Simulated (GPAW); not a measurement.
# Core-hole calculation of the O K edge in fluorite (ZrO2)₁₋ₓ(TiO2)ₓ at x = 0, part 2 of 2

What does the O K edge look like in fluorite (ZrO2)₁₋ₓ(TiO2)ₓ at x = 0?

GPAW 26.7.0; X-ray absorption from dipole matrix elements to empty bands, plane-wave PAW LDA.

So far. Step 2 (The field without a hole): The mesh shows a gap of 3.25 eV. The excited electron is kept all the same, so that all members of the series, with or without a gap, are treated alike.

## (4) Spectrum with XCH, O atom 2

The holes are 5.1 Å apart. In GPAW the data set carries the hole's charge, so charge=0 means a charged cell and charge=-1 a neutral one. The excited electron is kept in the cell, where it fills the lowest empty states and screens the hole. After the field has converged, empty bands are computed with the density fixed and the dipole matrix elements are summed.

The absorber has 4 Zr at 2.20 Å (tetrahedral).

xas.py reads:

```python
import numpy as np
from ase import Atoms
from ase.parallel import parprint, paropen
from gpaw import GPAW, PW, FermiDirac, Mixer, MixerDif, setup_paths
from gpaw.test import gen
setup_paths.insert(0, '.')
gen('O', name='fch1s', xcname='LDA', corehole=(1, 0, 1), write_xml=True)
from gpaw.mpi import world
world.barrier()

atoms = Atoms('ZrO2ZrO2ZrO2ZrO2ZrO2ZrO2ZrO2ZrO2',
    cell=[[10.18, 0, 0],
     [0, 5.09, 0],
     [0, 0, 5.09]],
    scaled_positions=[[0, 0, 0],
     [0.125, 0.25, 0.25],
     [0.375, 0.75, 0.75],
     [0, 0.5, 0.5],
     [0.125, 0.75, 0.75],
     [0.375, 0.25, 0.25],
     [0.25, 0, 0.5],
     [0.375, 0.25, 0.75],
     [0.125, 0.75, 0.25],
     [0.25, 0.5, 0],
     [0.375, 0.75, 0.25],
     [0.125, 0.25, 0.75],
     [0.5, 0, 0],
     [0.625, 0.25, 0.25],
     [0.875, 0.75, 0.75],
     [0.5, 0.5, 0.5],
     [0.625, 0.75, 0.75],
     [0.875, 0.25, 0.25],
     [0.75, 0, 0.5],
     [0.875, 0.25, 0.75],
     [0.625, 0.75, 0.25],
     [0.75, 0.5, 0],
     [0.875, 0.75, 0.25],
     [0.625, 0.25, 0.75]],
    pbc=True)
atoms.calc = calc = GPAW(legacy_gpaw=True, mode=PW(500, force_complex_dtype=True), xc='LDA', setups={1: 'fch1s'},
    kpts={'size': (2, 4, 4), 'gamma': True}, occupations=FermiDirac(0.04),
    charge=-1, mixer=Mixer(0.1, 5, 50), maxiter=150,
    convergence={'density': 0.0001, 'eigenstates': 1e-6}, txt='scf.txt')
energy = atoms.get_potential_energy() + calc.get_reference_energy()
ef = calc.get_fermi_level()
out = dict(energy=energy, fermi=ef, forces=atoms.get_forces().tolist())
parprint(f'all-electron energy {energy:.4f} eV, Fermi level {ef:.4f} eV')
ev = np.array([[calc.get_eigenvalues(k, s) for k in range(len(calc.get_ibz_k_points()))] for s in range(calc.get_number_of_spins())])
out['homo'], out['lumo'], out['counts'] = ev[ev < ef].max(), ev[ev > ef].min(), sorted(set((ev < ef).sum((0, 2)).tolist()))
out['filled'] = (ev[:, 0] < ef).sum(1).tolist()

from ase.units import Ha
from gpaw.xas import dipole_matrix_elements
nb = int(calc.get_number_of_electrons() / 2) + 176
top, nb = nb, nb + 8 + nb // 12
nscf = calc.fixed_density(kpts={'size': (3, 5, 5), 'gamma': True}, nbands=nb,
    convergence={'bands': top, 'eigenstates': 5e-3}, maxiter=60, txt='nscf.txt')
cell = atoms.cell.array
ops = [cell.T @ U.T @ np.linalg.inv(cell.T) for U in nscf.wfs.kd.symmetry.op_scc]
filled = [96]  # bands filled in the ground state, by spin
E = np.arange(-6, 30, 0.1)
fwhm = np.interp(E, [4, 25], [0.9, 3.5])
Y, X, zero, highest = 0, 0, 1e9, 1e9
for spin in range(nscf.get_number_of_spins()):
    wfs = nscf.wfs
    mine = wfs.bd.get_slice()  # this rank's bands
    A = dipole_matrix_elements(wfs.setups[1])
    eps = np.zeros((wfs.kd.nibzkpts, nb))
    d = np.zeros((3, A.shape[1], wfs.kd.nibzkpts, nb), complex)
    for kpt in wfs.kpt_u:
        if kpt.s == spin and 1 in kpt.P_ani:
            eps[kpt.k, mine] = kpt.eps_n * Ha
            d[:, :, kpt.k, mine] = (kpt.weight * wfs.nspins / 2) ** 0.5 * np.inner(A, kpt.P_ani[1])
    world.sum(eps)
    world.sum(d)
    T = np.einsum('amkn,bmkn->abkn', d, d.conj()).real
    T = sum(np.einsum('ai,ijkn,bj->abkn', R, T, R) for R in ops) / len(ops)
    empty = np.ones_like(eps, bool) & (np.arange(nb) >= filled[spin])
    zero, highest = min(zero, eps[empty].min()), min(highest, eps[:, top - 1].min())
    lines = [(eps, T, empty)] if spin == 0 else lines + [(eps, T, empty)]
for eps, T, empty in lines:
    f = np.einsum('aakn->akn', T).reshape(3, -1)
    x = eps.ravel() - zero
    w = np.interp(x, E, fwhm) / 2.35482
    g = np.exp(-0.5 * ((E[:, None] - x) / w) ** 2) / (w * (2 * np.pi) ** 0.5)
    Y = Y + (f * empty.ravel()) @ g.T
    X = X + (f * ~empty.ravel()) @ g.T
out.update(E=E.round(2).tolist(), xas=Y.tolist(), xes=X.tolist(), zero=zero, valid=highest - zero, nk=len(eps), nb=nb)
for i in range(0, len(E), 10):
    parprint(f'{E[i]:7.2f}', *(f'{v:10.3e}' for v in Y[:, i]))
import json
with paropen('out.json', 'w') as f:
    json.dump(out, f)
```

Command:

```console
> OMP_NUM_THREADS=1 mpirun -n 4 gpaw python xas.py
```

Numbers of over 12 decimals in the logs are rounded to 6 here.

What it wrote:

```text
Input parameters:
  charge: -1
  convergence: {density: 0.0001,
                eigenstates: 1e-06}
  kpts: {gamma: True,
         size: (2, 4, 4)}
  maxiter: 150
  mixer: {backend: pulay,
          beta: 0.1,
          method: separate,
          nmaxold: 5,
          weight: 50}
  mode: {ecut: 500.0,
         force_complex_dtype: True,
         name: pw}
  occupations: {fixmagmom: False,
                name: fermi-dirac,
                width: 0.04}
  setups: {1: fch1s}

Initialize ...

[... PAW data sets ...]

Reference energy: -814188.363932  # eV

Spin-paired calculation

[... convergence settings ...]
Symmetries present (total): 2
  [... symmetry matrices ...]

32 k-points: 2 x 4 x 4 Monkhorst-Pack grid + [1/4,1/8,1/8]
14 k-points in the irreducible part of the Brillouin zone
       k-points in crystal coordinates                weights
   0:     0.00000000    0.00000000    0.00000000          1/32
   1:     0.00000000    0.25000000   -0.25000000          2/32
   2:     0.00000000    0.25000000    0.00000000          4/32
   3:     0.00000000    0.25000000    0.25000000          2/32
   4:     0.00000000    0.50000000    0.00000000          2/32
   5:     0.00000000    0.50000000    0.25000000          4/32
   6:     0.00000000    0.50000000    0.50000000          1/32
   7:     0.50000000    0.00000000    0.00000000          1/32
   8:     0.50000000    0.25000000   -0.25000000          2/32
   9:     0.50000000    0.25000000    0.00000000          4/32
          ...
  13:     0.50000000    0.50000000    0.50000000          1/32

Wave functions: Plane wave expansion
  Cutoff energy: 500.000 eV
  Number of coefficients (min, max): 6658, 6769
  Pulay-stress correction: 0.000000 eV/Ang^3 (de/decut=0.000000)
  Using FFTW library
  Wavefunction extrapolation:
    Improved wavefunction reuse through dual PAW basis

Occupation numbers: Fermi-Dirac:
  width: 0.0400  # eV

Eigensolver
   Davidson(niter=2)

Densities:
  Coarse grid: 54*27*27 grid
  Fine grid: 108*54*54 grid
  Total Charge: 0.000000

Density mixing:
  Method: separate
  Backend: pulay
  Linear mixing parameter: 0.1
  old densities: 5
  Width of damping distribution: 1.1
  Damping of long wavelength oscillations: 50

[... Hamiltonian set-up ...]
Number of atoms: 24
Number of atomic orbitals: 168
Number of bands in calculation: 120
Number of valence electrons: 193
Bands to converge: occupied

... initialized

Initializing position-dependent things.

Density initialized from atomic densities
Creating initial wave functions:
  120 bands from LCAO basis set

Positions:
   0 Zr     0.000000    0.000000    0.000000    ( 0.0000,  0.0000,  0.0000)
   1 O      1.272500    1.272500    1.272500    ( 0.0000,  0.0000,  0.0000)
   2 O      3.817500    3.817500    3.817500    ( 0.0000,  0.0000,  0.0000)
   3 Zr     0.000000    2.545000    2.545000    ( 0.0000,  0.0000,  0.0000)
   4 O      1.272500    3.817500    3.817500    ( 0.0000,  0.0000,  0.0000)
   5 O      3.817500    1.272500    1.272500    ( 0.0000,  0.0000,  0.0000)
   6 Zr     2.545000    0.000000    2.545000    ( 0.0000,  0.0000,  0.0000)
[...]
21 Zr     7.635000    2.545000    0.000000    ( 0.0000,  0.0000,  0.0000)
  22 O      8.907500    3.817500    1.272500    ( 0.0000,  0.0000,  0.0000)
  23 O      6.362500    1.272500    3.817500    ( 0.0000,  0.0000,  0.0000)

Unit cell:
           periodic     x           y           z      points  spacing
  1. axis:    yes   10.180000    0.000000    0.000000    54     0.1885
  2. axis:    yes    0.000000    5.090000    0.000000    27     0.1885
  3. axis:    yes    0.000000    0.000000    5.090000    27     0.1885

  Lengths:  10.180000   5.090000   5.090000
  Angles:   90.000000  90.000000  90.000000

Effective grid spacing dv^(1/3) = 0.1885

iter:   1  -288.970889
iter:   2  -272.612072   -0.46  -0.93
iter:   3  -255.657138   +0.24  -1.03
iter:   4  -255.634940   -1.00  -1.37
iter:   5  -256.536334   -1.29  -1.40
iter:   6  -255.216729   -0.87  -1.45
iter:   7  -254.934576   -2.24  -2.06
iter:   8  -254.887047   -1.82  -2.15
iter:   9  -254.845754c  -2.91  -2.38
iter:  10  -254.904801c  -2.14  -2.65
iter:  11  -254.836714c  -2.61  -2.36
iter:  12  -254.842072c  -2.83  -3.00
iter:  13  -254.837276c  -3.93  -2.96
iter:  14  -254.837449c  -4.41  -3.47
iter:  15  -254.837555c  -4.88  -3.58
iter:  16  -254.837589c  -5.29  -3.67
iter:  17  -254.837608c  -5.40  -3.85
iter:  18  -254.837611c  -5.93  -3.95
iter:  19  -254.837607c  -6.12c -4.22c

Converged after 19 iterations.

Dipole moment: (-0.808838, -0.355495, -0.355495) |e|*Ang

Energy contributions relative to reference atoms: (reference = -814188.363932)

Kinetic:       +137.617431
Potential:     -169.613942
External:        +0.000000
XC:            -224.208156
Entropy (-ST):   -0.050958
Local:           +1.392539
SIC:             +0.000000
--------------------------
Free energy:   -254.863086
Extrapolated:  -254.837607

Showing only first 2 kpts
 Kpt  Band  Eigenvalues  Occupancy
  0    94      7.86251    2.00000
  0    95      7.86262    2.00000
  0    96     11.07105    1.99876
  0    97     11.08904    1.99806

  1    94      7.25258    2.00000
  1    95      7.47582    2.00000
  1    96     11.42419    0.38186
[...]
Fermi level: 11.36643

No gap
No difference between direct/indirect transitions

Forces in eV/Ang:
  0 Zr   -1.95153   -1.66783   -1.66783
  1 O     0.01651    0.01698    0.01698
  2 O    -0.47530   -0.00742   -0.00742
  3 Zr   -1.95147    1.66793    1.66793
  4 O     0.00767   -0.00752   -0.00752
  5 O    -0.90675    0.00763    0.00763
  6 Zr    1.95205   -1.66793    1.66787
[...]
21 Zr   -0.26660    0.06668   -0.06660
 22 O     0.16123   -0.00747    0.00740
 23 O     0.00757    0.00744   -0.00746
Scalar-relativistic atomic LDA calculation for O (Oxygen, Z=8)
Core hole in 1s state (1s occupation: 1.0)
300 radial gridpoints.
|------------------------------------------------|
|------------------------------------------------|
[... the atom generator's iteration count ...]

Energy contributions:
-------------------------
Kinetic:      +54.046737
XC:            -5.876031
Potential:   -102.458324
-------------------------
Total:        -54.287618

state      eigenvalue         ekin         rmax
-----------------------------------------------
1s^1.0 :   -21.731873    30.611423        0.127
2s^2.0 :    -1.594915     4.066245        0.801
2p^4.0 :    -1.067100     3.825706        0.682
-----------------------------------------------
(units: Bohr and Hartree)

Generating PAW setup
Kinetic energy of the core from tauc = 30.636371
Cutoffs:
rc(s)=1.300
rc(p)=1.130
rc(d)=1.170
rc(vbar)=1.300
rc(comp)=1.260
rc(nct)=1.300

Kinetic energy of the core states: 30.611423
Charge: 1.0
Core electrons: 1.0
Valence electrons: 6.0
Pseudo-core charge: 0.000198
Shape function alpha=6.299
Pseudo-electron charge 5.280306
state    eigenvalue         norm
--------------------------------
2s(2) :    -1.594915     1.065643
*s    :    -0.594915
2p(4) :    -1.067100     0.787205
*p    :    -0.067100
*d    :     0.000000
--------------------------------

Diagonalizing with gridspacing h=0.050

state   all-electron     PAW
-------------------------------
2s:      -1.594915    -1.596334
2p:      -1.067100    -1.073375
*d:                   -0.060686
*f:                   -0.013559
-------------------------------
all-electron energy -814443.2015 eV, Fermi level 11.3664 eV
[...]
27.00  2.933e-05  3.124e-05  3.124e-05
  28.00  3.053e-05  3.154e-05  3.154e-05
  29.00  3.400e-05  3.405e-05  3.405e-05
```

Elapsed: 8.5 min, on 4 MPI ranks of Arm Neoverse V1, shared host; peak memory 0.8 GiB; 34 min of CPU time.

The O K spectrum, O atom 2, excited-electron core hole (neutral cell) (energy from the bottom of the conduction band, which holds the excited electron; intensity scaled to a mean of 1 over the first 20 eV):

```tsv
E (eV)	intensity
-2.00	0.00
-1.25	0.00
-0.50	0.07
0.25	1.42
1.00	1.07
1.75	0.14
2.50	0.53
3.25	2.37
4.00	3.20
4.75	1.38
5.50	0.84
6.25	0.73
7.00	0.58
7.75	0.43
8.50	0.30
9.25	0.52
10.00	1.13
10.75	1.46
11.50	1.41
12.25	1.30
13.00	1.20
13.75	1.01
14.50	0.87
15.25	0.86
16.00	0.85
16.75	0.76
17.50	0.64
18.25	0.57
19.00	0.62
19.75	0.77
20.50	0.95
21.25	1.11
22.00	1.15
22.75	1.06
23.50	0.87
24.25	0.68
25.00	0.54
25.75	0.48
26.50	0.47
27.25	0.47
28.00	0.48
28.75	0.50
29.50	0.57
```

Main maxima below 24 eV (height): 0.5 eV (1.78), 3.8 eV (3.28), 10.9 eV (1.47) and 21.9 eV (1.16). A K edge sees empty p states; the first features are O p mixed into the empty d states of the Zr neighbours, and the broad ones above probably into the cations' higher empty bands.

The total-energy difference is 535.55 eV. One term is added: -8.83 eV, since the hole is spin-paired here and a spin-polarised one costs that much less in the free atom (computed apart). The photon energy is then 526.72 eV. The functional leaves an error in such absolute values: in the free atom LDA prices this hole 4.1 eV below PBE (computed apart), and PBE is itself good to a few eV.

## (5) Outcome

```yaml
absorber_and_edge: O K, atom 2 of the ground-state input (counted from 1)
surroundings: 4 Zr at 2.20 Å (tetrahedral)
highest_intensity_below_16_ev: 3.8 eV above the zero, height 3.28
photon_energy_of_the_zero_with_the_added_terms: 526.7 eV (raw 535.6 eV; LDA puts this hole about 4 eV below PBE, itself good to a few eV)
```

What this shows: The O K edge of atom 2, with 4 Zr at 2.20 Å (tetrahedral), has its highest intensity of the first 16 eV at 3.8 eV above the zero, near 531 eV in photon energy (LDA puts this hole about 4 eV below PBE, itself good to a few eV), 3.3 times the mean level of the first 20 eV (Gaussian full width 0.9 eV up to 4 eV, rising linearly to 3.5 eV at 25 eV). The holes are only 5.1 Å apart, so the shape is probably not converged with cell size; no larger cell was run here. The mesh is coarse (0.25 Å⁻¹ between points), so small maxima may be mesh ripples. Lifetime broadening is put in by hand, and intensities beyond about 20 eV depend on it and on the partial waves.

[Banner, clock and machine lines of the logs are left out without a mark of their own.]

[Logs are printed without paths, hosts, clocks, repeated set-up lines and the standing remarks that a program may print on its own settings, such as how far it seeks lower states.]

[Hosts, paths, dates, database ids (printed as entryN), source tags and the programs' standing remarks are cut or masked in the printed files.]

[Lists of maxima count a maximum above −3 eV only where it reaches 4 % of the highest in the window and stands out from its surroundings by 2 % of it (1.5 % where it reaches 55 %); shoulders and weaker maxima are passed over, and of the rest the first, up to two pre-edge ones and the few strongest are named.]
